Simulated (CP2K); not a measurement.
# Inner-shell spectrum of cyanamide

Where do the core excitations of cyanamide lie (C K and N K edges), and which settings decide that?

Main program and level: CP2K 2026.2; linear-response TDDFT with core-valence separation, all-electron GAPW.

## (1) Set-up

Bond lengths: N1–C2 1.334 Å, C2–N3 1.155 Å, N1–H4 1.024 Å, N1–H5 1.024 Å. Angles: N1–C2–N3 179.1°, C2–N1–H4 119.6°, C2–N1–H5 119.6°, H4–N1–H5 112.7°.

## (2) Relaxing the start structure

The start structure is a rough guess, built from the bonding pattern.

The input, run.inp:

```
&GLOBAL
  PROJECT mol
  RUN_TYPE GEO_OPT
  PRINT_LEVEL LOW
  PREFERRED_DIAG_LIBRARY SCALAPACK
&END GLOBAL
&MOTION
  &GEO_OPT
    OPTIMIZER BFGS
    MAX_ITER 60
    MAX_FORCE 6.0E-4
    MAX_DR 6.0E-3
    RMS_DR 3.0E-3
  &END GEO_OPT
&END MOTION
&FORCE_EVAL
  &DFT
    BASIS_SET_FILE_NAME BASIS_MOLOPT_UZH
    POTENTIAL_FILE_NAME POTENTIAL_UZH
    CHARGE 0
    &MGRID
      CUTOFF 320
      REL_CUTOFF 40
    &END MGRID
    &SCF
      EPS_SCF 1.0E-6
      MAX_SCF 60
    &END SCF
    &XC
      &XC_FUNCTIONAL PBE
      &END XC_FUNCTIONAL
    &END XC
  &END DFT
  &SUBSYS
    &CELL
      ABC 11 11 11
      PERIODIC XYZ
    &END CELL
    &TOPOLOGY
      &CENTER_COORDINATES
      &END CENTER_COORDINATES
    &END TOPOLOGY
    &COORD
      N    -0.555200    0.019100    0.137000
      C     0.775300   -0.036200    0.064300
      N     1.926900   -0.083300   -0.016900
      H    -1.036400    0.901200   -0.060500
      H    -1.110500   -0.800800   -0.124000
    &END COORD
    &KIND N
      BASIS_SET TZV2P-MOLOPT-PBE-GTH-q5
      POTENTIAL GTH-PBE-q5
    &END KIND
    &KIND C
      BASIS_SET TZV2P-MOLOPT-PBE-GTH-q4
      POTENTIAL GTH-PBE-q4
    &END KIND
    &KIND H
      BASIS_SET TZV2P-MOLOPT-PBE-GTH-q1
      POTENTIAL GTH-PBE-q1
    &END KIND
  &END SUBSYS
&END FORCE_EVAL
```

Run with:

```sh
> OMP_NUM_THREADS=2 cp2k.psmp -i run.inp -o run.out
```

Numbers of over 12 decimals in the logs are rounded to 6 here.

What it wrote:

```text
 [... set-up and first SCF ...]
    15 DIIS/Diag.  0.14E-05    0.6     0.00000060       -26.7367962016 -1.35E-12
  *** SCF run converged in    15 steps ***
  Electronic density on regular grids:        -16.0000000005       -0.0000000005
  Core density on regular grids:               15.9999999991       -0.0000000009
  Total charge density on r-space grids:       -0.0000000013
  Total charge density g-space grids:          -0.0000000013
  Overlap energy of the core charge distribution:               7.29956e-06
[...]
Total charge density on r-space grids:       -0.0000000005
  Total charge density g-space grids:          -0.0000000005
  Overlap energy of the core charge distribution:               5.18618e-06
  Self energy of the core charge distribution:                -65.839346
  Core Hamiltonian energy:                                     19.635261
  Hartree energy:                                              26.895920
  Exchange-correlation energy:                                 -7.430367
  Total energy:                                               -26.738528
 ENERGY| Total FORCE_EVAL ( QS ) energy [hartree]            -26.738528
```

The job ended after 88 s (2 threads of Arm Neoverse V2, shared host; peak memory 0.72 GiB).

The optimisation converged. Bond lengths (Å): N1–C2 1.349, C2–N3 1.171, N–H 1.017.

## (3) C K edge, PBEh(45%), aug-cc-pVTZ

One atom of each bonding pattern is excited: C2 (bonded to 2 N).

The input, run.inp:

```
&GLOBAL
  PROJECT mol
  RUN_TYPE ENERGY
  PRINT_LEVEL LOW
  PREFERRED_DIAG_LIBRARY SCALAPACK
&END GLOBAL
&FORCE_EVAL
  &DFT
    BASIS_SET_FILE_NAME EMSL_BASIS_SETS
    POTENTIAL_FILE_NAME POTENTIAL
    AUTO_BASIS RI_XAS MEDIUM
    CHARGE 0
    &MGRID
      CUTOFF 300
      REL_CUTOFF 50
      NGRIDS 5
    &END MGRID
    &QS
      METHOD GAPW
    &END QS
    &POISSON
      PERIODIC NONE
      PSOLVER WAVELET
    &END POISSON
    &SCF
      SCF_GUESS ATOMIC
      EPS_SCF 1.0E-07
      MAX_SCF 60
    &END SCF
    &XC
      &XC_FUNCTIONAL
        &HYB_GGA_XC_PBEH
          _BETA 0.45
        &END HYB_GGA_XC_PBEH
      &END XC_FUNCTIONAL
      &HF
        FRACTION 0.45
        &MEMORY
          MAX_MEMORY 3000
        &END MEMORY
      &END HF
    &END XC
    &XAS_TDP
      &DONOR_STATES
        DEFINE_EXCITED BY_INDEX
        ATOM_LIST 2
        STATE_TYPES 1s
        N_SEARCH 3
        LOCALIZE
      &END DONOR_STATES
      TAMM_DANCOFF T
      N_EXCITED 30
      GRID C 150 200
      &KERNEL
        RI_REGION 3
        &XC_FUNCTIONAL
          &HYB_GGA_XC_PBEH
            _BETA 0.45
          &END HYB_GGA_XC_PBEH
        &END XC_FUNCTIONAL
        &EXACT_EXCHANGE
          FRACTION 0.45
        &END EXACT_EXCHANGE
      &END KERNEL
    &END XAS_TDP
    &LOCALIZE
    &END LOCALIZE
  &END DFT
  &SUBSYS
    &CELL
      ABC 12 12 12
      PERIODIC NONE
    &END CELL
    &TOPOLOGY
      &CENTER_COORDINATES
      &END CENTER_COORDINATES
    &END TOPOLOGY
    &COORD
      N    -0.583901    0.017523    0.187460
      C     0.757167   -0.033360    0.055258
      N     1.926329   -0.073152    0.005468
      H    -1.014959    0.892376   -0.102136
      H    -1.084637   -0.803387   -0.146049
    &END COORD
    &KIND N
      BASIS_SET aug-cc-pVTZ
      POTENTIAL ALL
    &END KIND
    &KIND C
      BASIS_SET aug-cc-pVTZ
      POTENTIAL ALL
    &END KIND
    &KIND H
      BASIS_SET aug-cc-pVTZ
      POTENTIAL ALL
    &END KIND
  &END SUBSYS
&END FORCE_EVAL
```

What it wrote:

```text
[banner, memory and clock lines left out]
 [... set-up lines ...]
 [... banner ...]
 TOTAL NUMBERS AND MAXIMUM NUMBERS
  Total number of            - Atomic kinds:                                   3
                             - Atoms:                                          5
                             - Shell sets:                                    57
                             - Shells:                                        60
                             - Primitive Cartesian functions:                 88
                             - Cartesian basis functions:                    215
                             - Spherical basis functions:                    184
  Maximum angular momentum of the orbital basis functions:                     3
 SCF PARAMETERS         Density guess:                                    ATOMIC
                        max_scf:                                              60
                        max_scf_history:                                       0
                        max_diis:                                              4
                        eps_scf:                                        1.00E-07
                        eps_scf_history:                                0.00E+00
                        eps_diis:                                       1.00E-01
                        eps_eigval:                                     1.00E-05
                        level_shift [a.u.]:                             0.000000
                        Mixing method:                           DIRECT_P_MIXING
                        No outer SCF
 Extrapolation method: initial_guess
 Number of electrons:                                                         22
 Number of occupied orbitals:                                                 11
 Number of molecular orbitals:                                                11
 Number of orbital functions:                                                184
 Number of independent orbital functions:                                    184
 SCF WAVEFUNCTION OPTIMIZATION
  Step     Update method      Time    Convergence         Total energy    Change
     1 P_Mix/Diag. 0.40E+00   10.9     0.21379649      -149.2003266128 -1.49E+02
     2 P_Mix/Diag. 0.40E+00    2.2     0.12318589      -148.8979739887  3.02E-01
     3 P_Mix/Diag. 0.40E+00    2.1     0.08338797      -148.7725697320  1.25E-01
     4 DIIS/Diag.  0.15E-01    2.1     0.04742881      -148.7188851823  5.37E-02
     5 DIIS/Diag.  0.58E-01    2.1     0.01749959      -148.6683043630  5.06E-02
     6 P_Mix/Diag. 0.40E+00    2.1     0.04451478      -148.6625407690  5.76E-03
     7 DIIS/Diag.  0.47E-01    2.1     0.01402899      -148.6656998023 -3.16E-03
     8 DIIS/Diag.  0.22E-01    2.0     0.00647320      -148.6704122646 -4.71E-03
     9 DIIS/Diag.  0.54E-02    2.1     0.00161139      -148.6707110594 -2.99E-04
    10 DIIS/Diag.  0.35E-02    2.1     0.00065963      -148.6707295641 -1.85E-05
    11 DIIS/Diag.  0.22E-02    2.1     0.00023752      -148.6707331330 -3.57E-06
    12 DIIS/Diag.  0.54E-03    2.1     0.00010465      -148.6707352045 -2.07E-06
    13 DIIS/Diag.  0.23E-03    2.0     0.00004422      -148.6707352703 -6.58E-08
    14 DIIS/Diag.  0.10E-03    2.1     0.00001628      -148.6707352877 -1.74E-08
    15 DIIS/Diag.  0.40E-04    2.1     0.00001120      -148.6707352900 -2.34E-09
    16 DIIS/Diag.  0.12E-04    2.1     0.00000246      -148.6707352908 -7.57E-10
    17 DIIS/Diag.  0.92E-05    2.1     0.00000193      -148.6707352908 -3.79E-11
    18 DIIS/Diag.  0.30E-05    2.1     0.00000051      -148.6707352908 -3.14E-11
    19 DIIS/Diag.  0.20E-05    2.1     0.00000038      -148.6707352908 -1.34E-12
    20 DIIS/Diag.  0.85E-06    2.1     0.00000013      -148.6707352908 -1.14E-12
    21 DIIS/Diag.  0.32E-06    2.1     0.00000009      -148.6707352908 -3.13E-13
  *** SCF run converged in    21 steps ***
  Electronic density on regular grids:        -16.2023726621        5.7976273379
  Core density on regular grids:               22.0000000000       -0.0000000000
  Hard and soft densities (Lebedev):         -122.6602760704     -116.8626511184
  Total Rho_soft + Rho1_hard - Rho1_soft      -21.9999976141
  Total charge density (r-space):               0.0000023859
  Total Rho_soft + Rho0_soft (g-space):         0.0000023453
  Overlap energy of the core charge distribution:               2.04365e-05
  Self energy of the core charge distribution:               -127.532848
  Core Hamiltonian energy:                                    -21.264430
  Hartree energy:                                              45.389872
  Exchange-correlation energy:                                 -4.431106
  Hartree-Fock Exchange energy:                                -8.562028
  GAPW| Exc from hard and soft atomic rho1:                    -6.745621
  GAPW| local Eh = 1 center integrals:                        -25.524596
  Total energy:                                              -148.670735
  !===========================================================================!
  !                              XAS TDP                                      !
  !    Starting TDDFPT driven X-rays absorption spectroscopy calculations     !
  !===========================================================================!
  # Create and initialize the XAS_TDP environment
 LOCALIZE| The spread relative to a set of orbitals is computed
 LOCALIZE| Orbitals to be localized: Those with index between          1 and        3
 LOCALIZE| Spread defined by the Berry phase operator
 LOCALIZE| Optimal unitary transformation generated by Jacobi algorithm
  XAS_TDP| Reference calculation: Restricted Closed-Shell Kohn-Sham
  XAS_TDP| Tamm-Dancoff Approximation (TDA): On
  XAS_TDP| Transition Dipole Representation: VELOCITY
  XAS_TDP| EPS_PGF_XAS: 1.0E-05 (= EPS_PGF_ORB)
  XAS_TDP| EPS_FILTER: 1.0E-10
  XAS_TDP| Radial Grid(s) Info: Kind,  na,  nr
                                   C, 150, 200
  XAS_TDP| RI Region's Radius:  3.00 Ang
  XAS_TDP| XC Kernel Functional(s) used for the kernel:
 [... set-up lines ...]
  XAS_TDP| Exact Exchange Kernel: Yes
  EXACT_EXCHANGE| Scale: 0.450
  EXACT_EXCHANGE| Potential : Coulomb
  EXACT_EXCHANGE| EPS_SCREENING: 1.0E-08
  XAS_TDP| Overlap matrix occupation:  1.00
  # Localizing core orbitals for better identification
    Spread Functional     sum_in -w_i ln(|z_in|^2)    sum_in w_i(1-|z_in|^2)
                          sum_in w_i(1-|z_in|^2)/n
    Initial Spread (Berry) :                 0.2406262326        0.2403729011
                                             0.0801243004
    Localization by iterative Jacobi rotation
    Localization  for spin   1 converged in      1 iterations
    Spread Functional     sum_in -w_i ln(|z_in|^2)    sum_in w_i(1-|z_in|^2)
                          sum_in w_i(1-|z_in|^2)/n
    Total Spread (Berry) :                   0.2406238090        0.2403704823
                                             0.0801234941
  # Diagonalize localized MOs wrt the KS matrix in the subspace of each excited
    atom for better donor state identification.
  # Assign the relevant subset of the    3  lowest energy MOs to excited atoms
                    Associated    Associated        Distance to   MO spread (Ang^2)
  Spin  MO index    atom index     atom kind    MO center (Ang)   -w_i ln(|z_ij|^2)
     1         3             2             C          1.249E-04           2.764E-02
  # Integrating the xc kernel on the atomic grids ...
      Excited atom, natoms in RI_REGION:
                 2                    5
  # Computing the RI 3-center Coulomb integrals ...
  # Computing the RI 3-center Exchange integrals for batch    1(/   1) of 1 atoms of kind: C
  # Start of calculations for donor state of type 1s for atom   2 of kind C
    The following localized MO(s) have been associated with the donor state(s)
    based on the overlap with the components of a minimal STO basis:
                                             Spin   MO index     overlap(sum)
                                                1          3          1.01006
    The next best overlap for spin 1 is 0.00000 for MO with index    1
    Mulliken population analysis retricted to the associated MO(s) yields:
                                                  Spin  MO index     charge
                                                     1         3      1.012
    Calculations done:
    First singlet XAS excitation energy (eV):                282.838913
  !===========================================================================!
  !     End of TDDFPT driven X-rays absorption spectroscopy calculations      !
  !===========================================================================!
 ENERGY| Total FORCE_EVAL ( QS ) energy [hartree]           -148.670735
```

It took 59 s on 2 threads; peak memory 1.9 GiB; 1.7 min of CPU time.

184 basis functions. The leading line of an atom is its first one with 35 % of the strongest within 2.5 eV of its lowest line over the strength cut. The first lines with a strength over 0.0015, states within 0.01 eV together:

```csv
atom,energy (eV),states,"strength, one atom"
C2 (bonded to 2 N),282.84,1,0.0577
,283.65,1,0.0692
,284.65,1,0.0025
,287.62,1,0.0040
,288.03,1,0.0036
,288.12,1,0.0040
,289.23,1,0.0025
```

On this uncorrected scale the thresholds (GW2X ionisation energy less its shift, from the run below) lie at C2 287.7 eV; lines above them are discretised continuum.

Broadened with Gaussians of full width 0.5 eV, alike atoms added (oscillator strength per eV; rows of zeros left out):

```csv
E (eV),sum
282.25,0.002
282.50,0.031
282.75,0.099
283.00,0.082
283.25,0.038
283.50,0.101
283.75,0.117
284.00,0.035
284.25,0.003
284.50,0.004
284.75,0.004
285.00,0.001
286.75,0.001
287.00,0.002
287.25,0.003
287.50,0.007
287.75,0.011
288.00,0.015
288.25,0.011
288.50,0.004
288.75,0.003
289.00,0.005
289.25,0.006
289.50,0.002
290.25,0.001
290.50,0.002
290.75,0.001
291.00,0.001
291.25,0.006
291.50,0.019
291.75,0.032
292.00,0.024
292.25,0.007
292.50,0.008
292.75,0.017
293.00,0.014
293.25,0.004
293.50,0.001
293.75,0.001
294.50,0.001
294.75,0.003
295.00,0.007
295.25,0.013
295.50,0.008
295.75,0.007
```

## (4) GW2X correction, C K edge

Changed: GW2X switched on. The orbitals of the earlier run with this functional and basis are copied in, so most of the SCF is skipped.

Changes to run.inp since step 3:

```diff
@@ -25,3 +25,3 @@
     &SCF
-      SCF_GUESS ATOMIC
+      SCF_GUESS RESTART
       EPS_SCF 1.0E-07
@@ -64,2 +64,4 @@
       &END KERNEL
+      &GW2X
+      &END GW2X
     &END XAS_TDP
```

What it wrote:

```text
 [... SCF ...]
 Total energy:                                              -148.670735
 [...]
  # Start of calculations for donor state of type 1s for atom   2 of kind C
    The following localized MO(s) have been associated with the donor state(s)
    based on the overlap with the components of a minimal STO basis:
                                             Spin   MO index     overlap(sum)
                                                1          3          1.01006
    The next best overlap for spin 1 is 0.00000 for MO with index    1
    Mulliken population analysis retricted to the associated MO(s) yields:
                                                  Spin  MO index     charge
                                                     1         3      1.012
    - GW2X correction for donor MO with spin  1 and MO index    3:
                             iteration                convergence (eV)
                                     1                       12.068852
                                     2                        1.661710
                                     3                        0.013793
                                     4                        0.000001
      Final GW2X shift for this donor MO (eV):   5.355210
    Calculations done:
    First singlet XAS excitation energy (eV):                288.194126
    Ionization potentials for XPS (GW2X):                    293.052244
  !===========================================================================!
  !     End of TDDFPT driven X-rays absorption spectroscopy calculations      !
  !===========================================================================!
 ENERGY| Total FORCE_EVAL ( QS ) energy [hartree]           -147.958710
```

Elapsed: 19 s, on 2 threads; peak memory 2 GiB.

The closing ENERGY line (-147.959 Ha) differs from the SCF total energy (-148.671 Ha); it is printed after the GW2X step and isn't used here.

Against PBEh(45%) in aug-cc-pVTZ, the leading line moves by +5.35 eV, to 288.19 eV.

```csv
atom,GW2X shift (eV),core ionisation energy (eV),leading line (eV),term value (eV)
C2,5.36,293.05,288.19,4.86
```

(Continued in part 2 of 3.)

[Banner, clock and machine lines of the logs are left out without a mark of their own.]

[Logs are printed without paths, hosts, clocks, repeated set-up lines and the standing remarks that a program may print on its own settings, such as how far it seeks lower states.]

[Hosts, paths, dates, database ids (printed as entryN), source tags and the programs' standing remarks are cut or masked in the printed files.]
